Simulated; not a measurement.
## BaScGe (built on the sites of a database entry of BaAlGe): a soft mode frozen in

Aim: this structure of BaScGe (built on the sites of a database entry of BaAlGe) is to be tested for unstable modes, and one is followed downhill.

Main program and level: unnamed code; DFT PBEsol, scalar-relativistic, plane waves, PAW.

The structure was built from a prototype and need not be the compound's stable phase.

## (1) The starting structure

The structure is hexagonal, space group P-6m2 (No. 187). The conventional cell has a = 4.661 Å, b = 4.661 Å, c = 4.817 Å, α = 90.00°, β = 90.00°, γ = 120.00°. Nearest to Ba lie 6 Sc at 3.61 Å and 6 Ge at 3.61 Å. Nearest to Sc lie 3 Ge at 2.69 Å and 6 Ba at 3.61 Å. Ge has 3 Sc at 2.69 Å and 6 Ba at 3.61 Å nearest. Farther neighbours are not listed.

## (2) Phonons on a q mesh

The cell comes from relaxations at this level that are not shown. Stability and thermal properties need the whole zone. Linear response on a 3×3×2 q mesh gives force constants as far as a supercell of that size would.

File input.yaml:

```yaml
crystal:
  lattice:
    - [4.6605159832, 2.9225e-06, 0.0]
    - [-2.3302605226, 4.036123775, 0.0]
    - [0.0, 0.0, 4.8169511291]
  atoms:
    - { symbol: Ba, position: [0.0, 0.0, 0.0] }
    - { symbol: Sc, position: [0.6666666667, 0.3333333333, 0.5] }
    - { symbol: Ge, position: [0.3333333333, 0.6666666667, 0.5] }
kpoints:
  mp_grid: { grid: [12, 12, 10] }
hamiltonian:
  xc: pbesol
scf:
  occupations: { method: methfessel_paxton, width: 0.2 }
output:
  eigenvalues: true
phonons:
  method: dfpt
  qmesh: [3, 3, 2]
  temperatures: { t_max: 1000, t_step: 50 }
  qpath:
    path:
      - [[0.0, 0.0, 0.0], [0.5, 0.0, 0.0], [0.33333333, 0.33333333, 0.0], [0.0, 0.0, 0.0], [0.0, 0.0, 0.5], [0.5, 0.0, 0.5], [0.33333333, 0.33333333, 0.5], [0.0, 0.0, 0.5]]
      - [[0.5, 0.0, 0.5], [0.5, 0.0, 0.0]]
      - [[0.33333333, 0.33333333, 0.5], [0.33333333, 0.33333333, 0.0]]
    npoints: 10
```

Run with:

```sh
$ dft run input.yaml --threads 8 --pin off --max-ram 14336MiB --backend cpu --events-out ev --progress --plain --runs-dir out
```

Numbers of over 12 decimals in the logs are rounded to 6 here.

Output:

```text
Engine: dft, x86_64-unknown-linux-gnu
Pseudopotentials: kind: paw
Pseudopotential: Ba, paw, valence charge 10, recommended cutoff 420 eV (normal), Ba.paw
Pseudopotential: Sc, paw, valence charge 11, recommended cutoff 420 eV (normal), Sc.paw
Pseudopotential: Ge, paw, valence charge 14, recommended cutoff 420 eV (normal), Ge.paw
Functional definition: PBEsol
  exchange = pbesol_x
  correlation = pbesol_c
Crystal: 3 atoms, lattice volume = 90.609 Å³
Basis set: ecut = 420 eV, 1751 PW (Γ), exchange–correlation on 64×64×72 points (8 copies of the dense FFT grid, shifted against one another)
Bands: 22, of which v1, the nominal top of the filled ones, is band 18 counted from 1 (17 counted from 0)
Symmetry: 12 space group operations
k-points: 114 of 1440 (time reversal used)
Non-local potential: Ba, projectors of the file, l = 0: 3, l = 1: 2, l = 2: 2, l = 3: 2
Non-local potential: Sc, projectors of the file, l = 0: 3, l = 1: 2, l = 2: 3, l = 3: 1
Non-local potential: Ge, projectors of the file, l = 0: 2, l = 1: 2, l = 2: 3, l = 3: 1
PAW form: soft (Blöchl's): semilocal exchange-correlation on the pseudo side does not see the compensation charge
PAW frozen core: Ba, regenerated for the run's functional, and the local potential with it (the file was generated under x = pbe(κ = 0.804, μ = 0.219515), c = pbe(β = 0.066725))
PAW frozen core: Sc, regenerated for the run's functional, and the local potential with it (the file was generated under x = pbe(κ = 0.804, μ = 0.219515), c = pbe(β = 0.066725))
PAW frozen core: Ge, regenerated for the run's functional, and the local potential with it (the file was generated under x = pbe(κ = 0.804, μ = 0.219515), c = pbe(β = 0.066725))
PAW one-centre angular grid: Ba, 194 points (default); XC on 64 Gauss nodes
PAW one-centre angular grid: Sc, 590 points (default); XC on 64 Gauss nodes
PAW one-centre angular grid: Ge, 590 points (default); XC on 64 Gauss nodes
Initial density: superposition of atomic densities (neutral atoms: chi_scale 0, normalization atom), corrected by the library's trained network
Initial wavefunctions: pseudopotential atomic-orbital guess
Functional: x = pbesol(κ = 0.804, μ = 0.123457), c = pbesol(β = 0.046)
SCF iter   1: F=—  HF=-12228.782766 eV  |F-HF|=—  |Δ(HF+E_count)|=         —  Δρ=6.93e-3  dr2=7.97e-2  ethr=1.77e-3  ⟨swp⟩=6.1  Hψ=12606  notcnv=0
preconditioner: auto → Kerker (q_TF=auto, 2.328 Å⁻¹)  [metal: Δε(μ)=0.016 eV  Ē_g=8.241 eV  σ=0.200 eV  W_gap=0.07  n_scr=20 (ndim 8)  ℏωp=15.1 eV  f_vac=0.000  D(μ)=1.91/eV (n_scr^D=8)]
SCF iter   2: F=—  HF=-12228.767959 eV  |F-HF|=—  |Δ(HF+E_count)|=   1.48e-2  S|Δr|=    0.00e0  Δρ=2.19e-3  dr2=7.30e-3  ethr=2.28e-4  ⟨swp⟩=2.0  Hψ=3906  notcnv=0
SCF iter   3: F=—  HF=-12228.767185 eV  |F-HF|=—  |Δ(HF+E_count)|=   7.74e-4  S|Δr|=    0.00e0  Δρ=1.14e-3  dr2=2.09e-3  ethr=2.09e-5  ⟨swp⟩=2.0  Hψ=2765  notcnv=0
SCF iter   4: F=—  HF=-12228.766873 eV  |F-HF|=—  |Δ(HF+E_count)|=   3.13e-4  S|Δr|=    0.00e0  Δρ=2.42e-4  dr2=1.07e-4  ethr=5.97e-6  ⟨swp⟩=2.0  Hψ=3326  notcnv=0
SCF iter   5: F=—  HF=-12228.766858 eV  |F-HF|=—  |Δ(HF+E_count)|=   1.45e-5  S|Δr|=    0.00e0  Δρ=1.07e-4  dr2=1.66e-5  ethr=3.05e-7  ⟨swp⟩=2.0  Hψ=4367  notcnv=0
SCF iter   6: F=—  HF=-12228.766855 eV  |F-HF|=—  |Δ(HF+E_count)|=   3.29e-6  S|Δr|=    0.00e0  Δρ=4.03e-5  dr2=2.34e-6  ethr=4.75e-8  ⟨swp⟩=2.0  Hψ=3933  notcnv=0
SCF iter   7: F=—  HF=-12228.766858 eV  |F-HF|=—  |Δ(HF+E_count)|=   3.18e-6  S|Δr|=    0.00e0  Δρ=1.32e-5  dr2=4.44e-7  ethr=6.67e-9  ⟨swp⟩=2.0  Hψ=3814  notcnv=0
SCF iter   8: F=—  HF=-12228.766858 eV  |F-HF|=—  |Δ(HF+E_count)|=   7.70e-8  S|Δr|=    0.00e0  Δρ=3.50e-6  dr2=2.55e-8  ethr=1.27e-9  ⟨swp⟩=2.0  Hψ=3058  notcnv=0
SCF iter   9: F=—  HF=-12228.766858 eV  |F-HF|=—  |Δ(HF+E_count)|=   5.39e-9  S|Δr|=    0.00e0  Δρ=7.75e-7  dr2=1.49e-9  ethr=7.29e-11  ⟨swp⟩=2.1  Hψ=4211  notcnv=0
SCF iter  10: F=—  HF=-12228.766858 eV  |F-HF|=—  |Δ(HF+E_count)|=  2.76e-10  S|Δr|=    0.00e0  Δρ=2.33e-7  dr2=9.01e-11  ethr=4.26e-12  ⟨swp⟩=2.6  Hψ=3883  notcnv=0
SCF iter  11: F=—  HF=-12228.766858 eV  |F-HF|=—  |Δ(HF+E_count)|=  5.46e-12  S|Δr|=    0.00e0  Δρ=7.31e-8  dr2=1.14e-11  ethr=1.00e-12  ⟨swp⟩=6.0  Hψ=11842  notcnv=0
SCF iter  12: F=-12228.766858 eV  HF=-12228.766858 eV  |F-HF|=0.00e0  |Δ(HF+E_count)|=  3.64e-12  S|Δr|=    0.00e0  Δρ=2.48e-8  dr2=9.93e-13  ethr=1.00e-12  ⟨swp⟩=5.0  Hψ=9925  notcnv=0
SCF 1 converged in 12 iterations: F = -12228.766858 eV  dr2 = 9.93e-13
  greatest PAW one-centre occupation: 0.998 electrons in one spin orbital (limit 2), on the Ge atom at site 2 (counted from 0), in its partial waves of l = 2
phonons: the bands overlap, so this run is a metal and interpolates without the dipole-dipole term. If the crystal is really an insulator or semiconductor, its LO-TO splitting is missing
NSCF: frozen V_eff on 114 k-points
WARN: eigensolver did not converge in 13 slots of this pass, the one above among them; of largest residual over every band (k=7): 1 band(s) unlocked (lowest unlocked band 21, counted from 0; max residual 2.24e-3 eV among the unlocked bands, 2.24e-3 eV over every band); of lowest unlocked band (k=3): band 21
NSCF: frozen V_eff on 444 k-points
DFPT response loops at q = (0, 0, 0) (fractional): preconditioner auto → Kerker (q_TF=auto, 2.328 Å⁻¹) (partly filled bands, converged f_vac=0.000); β = 1.00, the filter's whole step (`scf.mixing.beta` (0.50) is not read by the response loops under this deck's `scf.mixing.preconditioner`; to damp them name `kerker` or `kerker_dos`, under which they read `scf.mixing.beta`, and type it under 1.00, their step now; both keys bind the ground state too); Broyden in place of MSR1
NSCF: frozen V_eff on 888 k-points
DFPT response loops at q = (0, 0, -0.5) (fractional): mixed as the last ones told, above
NSCF: frozen V_eff on 1728 k-points
DFPT response loops at q = (0, 0.333333, 0) (fractional): mixed as the last ones told, above
NSCF: frozen V_eff on 1728 k-points
DFPT response loops at q = (0, 0.333333, -0.5) (fractional): mixed as the last ones told, above
NSCF: frozen V_eff on 1728 k-points
DFPT response loops at q = (0.333333, 0.333333, 0) (fractional): mixed as the last ones told, above
NSCF: frozen V_eff on 1728 k-points
DFPT response loops at q = (0.333333, 0.333333, -0.5) (fractional): mixed as the last ones told, above
SCF converged after 12 iterations
Stability not checked: this state was not tested for a lower state beside it, because cold or Methfessel-Paxton smearing, or corrected tetrahedra, fill the levels in a way that the test cannot read (fill_not_monotonic; see scf.lower_state_search)
Free energy (F): -12228.766858 eV
Harris-Foulkes:  -12228.766858 eV  (|F-HF|=0.00e0)
Internal energy: -12228.767195 eV  (E = F + TS)
E sigma→0 (E₀):  -12228.766942 eV
Entropy (-TS):   0.000337 eV (0.112 meV/atom)
Fermi energy:    8.593469 eV
--- Per-component energies (eV) ---
  E_band       = -359.731890
  E_kinetic    = 541.802141
  E_local      = -3944.771707  (includes V_loc(G=0)·N_el)
  E_nonlocal   = 562.721320
  E_hartree    = 1637.753659
  E_xc         = -345.392952
  E_vxc        = -329.201498  (∫ρ·V_xc dr)
  E_paw        = -8051.337907  (= ΣΔE_a)
  E_vpaw       = -465.789768  (= ΣTr[D̂ρ^β])
  E_aug_tail   = 0.000298  (compensation charges beyond the density's cutoff)
  E_ewald      = -2630.740442
  E_core_change = 1.198394  (= ΣΔE_core)
  E_smearing   = 0.000337  (= −TS)
  E_closure    = -0.000000  (closes the sum)
  Σ components = -12228.766858   (vs F -12228.766858, Δ=0.00e0)
--- Band table (eV; the first three rows and the last of 114) ---
  k-point 0: bands = [... 14 lower, 7.2127, 7.2127, 7.4585, 8.8613, 9.6909, 9.6909, 10.0519, 10.6962]
  k-point 1: bands = [... 14 lower, 7.1998, 7.1998, 7.3064, 8.9207, 9.6541, 9.6541, 10.1735, 10.6771]
  k-point 2: bands = [... 14 lower, 6.9255, 7.1684, 7.1684, 9.1269, 9.5110, 9.5110, 10.5199, 10.7425]
  k-point 113: bands = [... 14 lower, 6.0550, 7.3432, 7.8691, 9.0851, 9.4428, 9.6403, 9.9548, 10.1623]
--- Phonons (Γ-DFPT): 6 representative perturbations + reference (Σ response iterations 18) ---
  ASR residual: 3.022e-5 → 0.000e0 eV/Å²; symmetrization residual: 4.416e-6 eV/Å²
  ASR residual per site (eV/Å²): 1.07e-5 3.02e-5 1.66e-5
  Γ frequencies (cm⁻¹): 0.00 0.00 0.00 75.20 106.87 106.87 153.50 241.42 241.42
--- Phonons (arbitrary-q DFPT): 6 irreducible q on the 3×3×2 mesh ---
  q = [0.0000, 0.0000, 0.0000] (star 1, of the zone-centre solve; hermiticity 1.34e-6, symmetrization 6.87e-8): -0.00 -0.00 0.00 75.20 106.87 106.87 153.50 241.42 241.42
  q = [0.0000, 0.0000, -0.5000] (star 1, 6 solved perturbations in 1674 linear systems a pass and spin channel, the states on 444 of 1440 k-point pairs; hermiticity 2.94e-6, symmetrization 1.87e-6): -34.57 69.41 69.41 71.28 71.28 86.98 94.00 241.90 241.90
  q = [0.0000, 0.3333, 0.0000] (star 6, 9 solved perturbations in 6588 linear systems a pass and spin channel, the states on 864 of 1440 k-point pairs; hermiticity 1.33e-6, symmetrization 4.76e-6): 52.80 54.44 79.15 80.96 95.80 136.76 140.05 234.96 244.23
  q = [0.0000, 0.3333, -0.5000] (star 6, 9 solved perturbations in 6588 linear systems a pass and spin channel, the states on 864 of 1440 k-point pairs; hermiticity 1.55e-6, symmetrization 4.38e-6): -65.23 66.51 67.87 80.95 82.81 93.13 141.94 231.93 243.66
  q = [0.3333, 0.3333, 0.0000] (star 2, 6 solved perturbations in 3150 linear systems a pass and spin channel, the states on 864 of 1440 k-point pairs; hermiticity 2.50e-6, symmetrization 2.23e-6): 70.94 78.35 79.85 83.62 99.46 121.15 172.66 216.28 247.60
  q = [0.3333, 0.3333, -0.5000] (star 2, 6 solved perturbations in 3150 linear systems a pass and spin channel, the states on 864 of 1440 k-point pairs; hermiticity 3.53e-6, symmetrization 3.60e-6): -64.92 59.56 66.54 84.43 87.10 110.78 172.02 219.25 247.24
  sum rule: each row above includes the acoustic sum rule's correction from the zone centre's row sums; it moved no ω² by more than (0.43 cm⁻¹)²
  mesh force constants: q→R imaginary residual 1.64e-16; ASR residual 3.022e-5 → 0.000e0 eV/Å²; symmetrization residual 5.329e-15 eV/Å²
  interpolated dispersion: 93 rows × 9 modes
  density of states and harmonic sums: on the 15×15×14 q-mesh, interpolated from the force constants of a 3×3×2 supercell (no non-analytic term)
  largest difference from the sums on the solved wave vectors: F 9.20e-2 eV, S 1.19e-4 and C_V 2.83e-5 eV/K
  zero-point energy: 0.065870 eV/cell   skipped modes (ω ≤ 0): 82, of them read as no rigid motion or as one in doubt: 79 (3.527e-1 modes/cell left out, lowest -67.89 cm⁻¹)   left out of the sums: 3.93e-2 of the cell's modes: C_V's classical limit lies that fraction below 3 k_B per atom; for a crystal, a wire or a layer, F and S can be off by more, and a phonons.interpolated_qmesh denser along its periods is the remedy for the sampling
```

Wall time 3.7 min (8 threads of AMD EPYC 9B45 (Zen 5), shared host); peak memory 4.4 GiB.

Numbers from this step:

| Property | Result |
| --- | --- |
| volume per atom | 30.20 Å³ |
| gap on the k-mesh | 0 eV |
| sum-rule residual before enforcement | 3.02e-5 eV/Å² |
| lowest frequency on the path | -67.96 cm⁻¹ |
| point group | -6m2 |
| highest frequency on the path or at a solved wavevector | 247.6 cm⁻¹ |
| highest optical mode at the zone centre (no LO-TO term) | 241.4 cm⁻¹ |
| lowest optical zone-centre mode | 75.2 cm⁻¹ |
| lowest mode on the q mesh (acoustic modes at Γ apart) | -65.23 cm⁻¹ |

Frequencies (cm⁻¹) solved at each irreducible wavevector; negative means imaginary. Frequencies by wavevector, by row:

| q in reciprocal lattice units | star | mode 1 | mode 2 | mode 3 | mode 4 | mode 5 | mode 6 | mode 7 | mode 8 | mode 9 |
| --- | --- | --- | --- | --- | --- | --- | --- | --- | --- | --- |
| 0 0 0 | 1 | 0 | 0 | 0 | 75.2 | 106.9 | 106.9 | 153.5 | 241.4 | 241.4 |
| 0 0 -0.5 | 1 | -34.6 | 69.4 | 69.4 | 71.3 | 71.3 | 87 | 94 | 241.9 | 241.9 |
| 0 0.3333 0 | 6 | 52.8 | 54.4 | 79.2 | 81 | 95.8 | 136.8 | 140.1 | 235 | 244.2 |
| 0 0.3333 -0.5 | 6 | -65.2 | 66.5 | 67.9 | 81 | 82.8 | 93.1 | 141.9 | 231.9 | 243.7 |
| 0.3333 0.3333 0 | 2 | 70.9 | 78.3 | 79.8 | 83.6 | 99.5 | 121.2 | 172.7 | 216.3 | 247.6 |
| 0.3333 0.3333 -0.5 | 2 | -64.9 | 59.6 | 66.5 | 84.4 | 87.1 | 110.8 | 172 | 219.2 | 247.2 |

Interpolated from a 3×3×2 q mesh. The phonon branches at the labelled points (cm⁻¹):

| point | branch 1 | branch 2 | branch 3 | branch 4 | branch 5 | branch 6 | branch 7 | branch 8 | branch 9 |
| --- | --- | --- | --- | --- | --- | --- | --- | --- | --- |
| Γ | 0 | 0 | 0 | 75 | 107 | 107 | 154 | 241 | 241 |
| halfway | 40 | 42 | 73 | 78 | 100 | 121 | 143 | 240 | 244 |
| M | 68 | 68 | 79 | 84 | 90 | 128 | 168 | 224 | 244 |
| halfway | 69 | 73 | 81 | 81 | 95 | 125 | 169 | 220 | 246 |
| K | 71 | 78 | 80 | 84 | 100 | 121 | 173 | 216 | 248 |
| halfway | 48 | 48 | 77 | 79 | 100 | 128 | 140 | 237 | 245 |
| Γ | 0 | 0 | 0 | 75 | 107 | 107 | 154 | 241 | 241 |
| halfway | 36 | 36 | 37 | 72 | 97 | 97 | 125 | 242 | 242 |
| A | -35 | 69 | 69 | 71 | 71 | 87 | 94 | 242 | 242 |
| halfway | -60 | 68 | 68 | 78 | 81 | 91 | 124 | 236 | 243 |
| L | -68 | 65 | 68 | 80 | 89 | 96 | 161 | 226 | 244 |
| halfway | -66 | 66 | 66 | 75 | 93 | 104 | 166 | 223 | 246 |
| H | -65 | 60 | 66 | 84 | 87 | 111 | 172 | 219 | 247 |
| halfway | -62 | 67 | 69 | 70 | 91 | 92 | 132 | 234 | 244 |
| A | -35 | 69 | 69 | 71 | 71 | 87 | 94 | 242 | 242 |
| jump to L | -68 | 65 | 68 | 80 | 89 | 96 | 161 | 226 | 244 |
| halfway | 53 | 67 | 69 | 87 | 89 | 99 | 165 | 225 | 244 |
| M | 68 | 68 | 79 | 84 | 90 | 128 | 168 | 224 | 244 |
| jump to H | -65 | 60 | 66 | 84 | 87 | 111 | 172 | 219 | 247 |
| halfway | 53 | 68 | 70 | 84 | 95 | 107 | 172 | 218 | 247 |
| K | 71 | 78 | 80 | 84 | 100 | 121 | 173 | 216 | 248 |

The phonon branches as a text plot (rows in cm⁻¹):

```
    241 |********************************************************
    228 |     ***    ***              ******  ****    *****
    215 |        ****                       **             ******
    202 |
    188 |
    175 |        ****                       **             ******
    162 |     ***    *                  ****  **      *****
    149 |****         *  *****         *        *
    136 |    **       ***     *       *          *
    123 |   *  *******  *      *     *                    *     *
    110 |***             *****  *   *      ****   *     ** *****
     96 |  **************     ** *** *******  **** *****     ** *
     83 |  ***************      ********** ****   ***************
     70 |** *  ********   ***************************************
     57 |  *  *       ** *                 ****            **
     44 |   **          * *    **
     31 | **             *    **                       *     *
     17 |**               ** *  *
      4 |*                 **
     -9 |
    -22 |
    -35 |                        **                 **
    -48 |                          **             **  *     *
    -61 |                            *************         *
         Γ      M   K       Γ     A      L   H      A|L   M|H   K
```

Symmetry leaves 6 wavevectors to solve. The lowest mode among them, the acoustic zeros apart, lies at q = (0, 0.333, -0.5) and is imaginary, 65.2i cm⁻¹, so the energy falls along it.

## (3) The mode frozen in, largest atomic shift 0 Å

The mode followed lies at q = (0, 0, -0.5) with frequency 34.6i cm⁻¹, one of the unstable modes though not the softest. At small amplitude the distorted cell has space group no. 187 by a symmetry search on the positions. The undistorted cell that holds it gives the zero of energy on the same k mesh.

System of this step: BaScGe (built on the sites of a database entry of BaAlGe). The structure is hexagonal, space group P-6m2 (No. 187). Conventional cell: a = 4.661 Å, b = 4.661 Å, c = 4.817 Å, α = 90.00°, β = 90.00°, γ = 120.00°. Ba has 6 Ge at 3.61 Å and 6 Sc at 3.61 Å nearest. Nearest to Sc lie 3 Ge at 2.69 Å and 6 Ba at 3.61 Å. Nearest to Ge lie 3 Sc at 2.69 Å and 6 Ba at 3.61 Å. Farther neighbours are not listed.

File input.yaml:

```yaml
crystal:
  lattice:
    - [-2.3302554606, -4.0361266975, 0.0]
    - [-4.6605159832, -2.9225e-06, 0.0]
    - [0.0, 0.0, -9.6339022583]
  atoms:
    - { symbol: Ba, position: [0.0, 0.0, 0.0] }
    - { symbol: Ba, position: [0.0, 0.0, 0.5] }
    - { symbol: Sc, position: [0.6666666667, 0.6666666667, 0.25] }
    - { symbol: Sc, position: [0.6666666667, 0.6666666667, 0.75] }
    - { symbol: Ge, position: [0.3333333333, 0.3333333333, 0.25] }
    - { symbol: Ge, position: [0.3333333333, 0.3333333333, 0.75] }
kpoints:
  mp_grid: { grid: [9, 9, 4] }
hamiltonian:
  xc: pbesol
scf:
  occupations: { method: methfessel_paxton, width: 0.2 }
output:
  forces: true
  stress: true
  eigenvalues: true
```

Output:

```text
[...]
Crystal: 6 atoms, lattice volume = 181.218 Å³
Basis set: ecut = 420 eV, 3519 PW (Γ), exchange–correlation on 64×64×144 points (8 copies of the dense FFT grid, shifted against one another)
Bands: 42, of which v1, the nominal top of the filled ones, is band 35 counted from 1 (34 counted from 0)
Symmetry: 24 space group operations
[...]
k-point 0: bands = [... 31 lower, 7.2121, 7.2121, 7.4594, 8.8597, 9.0622, 9.0622, 9.6917, 9.6917, ... 3 higher]
  k-point 1: bands = [... 31 lower, 7.1925, 7.1925, 7.2269, 8.9566, 9.1614, 9.1614, 9.6302, 9.6302, ... 3 higher]
  k-point 2: bands = [... 31 lower, 7.1501, 7.1501, 7.1501, 9.2856, 9.2856, 9.4070, 9.4070, 9.4070, ... 3 higher]
  k-point 35: bands = [... 31 lower, 7.0855, 7.3277, 7.3277, 8.7987, 8.7987, 9.4346, 9.4346, 9.5963, ... 3 higher]
[key lines of the parts left out:]
SCF converged after 8 iterations
Free energy (F): -24457.534616 eV
Fermi energy:    8.592976 eV
P = ⅓ Tr σ = 0.0017 GPa (0.017 kbar)
```

It took 1.3 s on 8 threads; peak memory 0.78 GiB; 9 s of CPU time.

Numbers from this step:

```yaml
pressure: 0.001666 GPa
energy_from_the_undistorted_cell: 0 meV/atom
```

The run ends at a pressure of 0.00 GPa.

## (4) The mode frozen in, largest atomic shift 0.22 Å

The atoms are moved along the unstable eigenvector, the largest shift by 0.22 Å, with the cell fixed.

input.yaml, the sections that differ from step 3:

```yaml
crystal:
  lattice:
    - [-2.3302554606, -4.0361266975, 0.0]
    - [-4.6605159832, -2.9225e-06, 0.0]
    - [0.0, 0.0, -9.6339022583]
  atoms:
    - { symbol: Ba, position: [0.0, 0.0, 0.0] }
    - { symbol: Ba, position: [0.0, 0.0, 0.5] }
    - { symbol: Sc, position: [0.6666666667, 0.6666666667, 0.2271639784] }
    - { symbol: Sc, position: [0.6666666667, 0.6666666667, 0.7728360216] }
    - { symbol: Ge, position: [0.3333333333, 0.3333333333, 0.2553421655] }
    - { symbol: Ge, position: [0.3333333333, 0.3333333333, 0.7446578345] }
# kpoints, hamiltonian, scf, output: as in step 3
```

Output:

```text
[...]
Crystal: 6 atoms, lattice volume = 181.218 Å³
Basis set: ecut = 420 eV, 3519 PW (Γ), exchange–correlation on 64×64×144 points (8 copies of the dense FFT grid, shifted against one another)
Bands: 42, of which v1, the nominal top of the filled ones, is band 35 counted from 1 (34 counted from 0)
Symmetry: 12 space group operations
[...]
k-point 0: bands = [... 31 lower, 7.2615, 7.2615, 7.4545, 8.7193, 9.0202, 9.0202, 9.7332, 9.7332, ... 3 higher]
  k-point 1: bands = [... 31 lower, 7.2288, 7.2518, 7.2518, 8.7331, 9.1043, 9.1043, 9.6830, 9.6830, ... 3 higher]
  k-point 2: bands = [... 31 lower, 7.1401, 7.2409, 7.2409, 8.7729, 9.2340, 9.2340, 9.5688, 9.5688, ... 3 higher]
  k-point 35: bands = [... 31 lower, 7.1294, 7.3489, 7.3868, 8.6921, 8.9322, 9.2759, 9.5056, 9.5208, ... 3 higher]
[key lines of the parts left out:]
SCF converged after 8 iterations
Free energy (F): -24457.537152 eV
Fermi energy:    8.610407 eV
P = ⅓ Tr σ = -0.2956 GPa (-2.956 kbar)
```

Wall time 1.3 s (8 threads); peak memory 0.79 GiB.

This step gave:

| Property | Result |
| --- | --- |
| pressure | -0.2956 GPa |
| energy from the undistorted cell | -0.413 meV/atom |

The energy, extrapolated to zero smearing, is -0.41 meV/atom against the undistorted cell.

The run ends at a pressure of -0.30 GPa, with forces up to 0.015 eV/Å.

(Part 1 of 2 ends here.)

[Logs are printed without paths, hosts, clocks, repeated set-up lines and the standing remarks that a program may print on its own settings, such as how far it seeks lower states.]

[Hosts, paths, dates, database ids (printed as entryN), source tags and the programs' standing remarks are cut or masked in the printed files.]
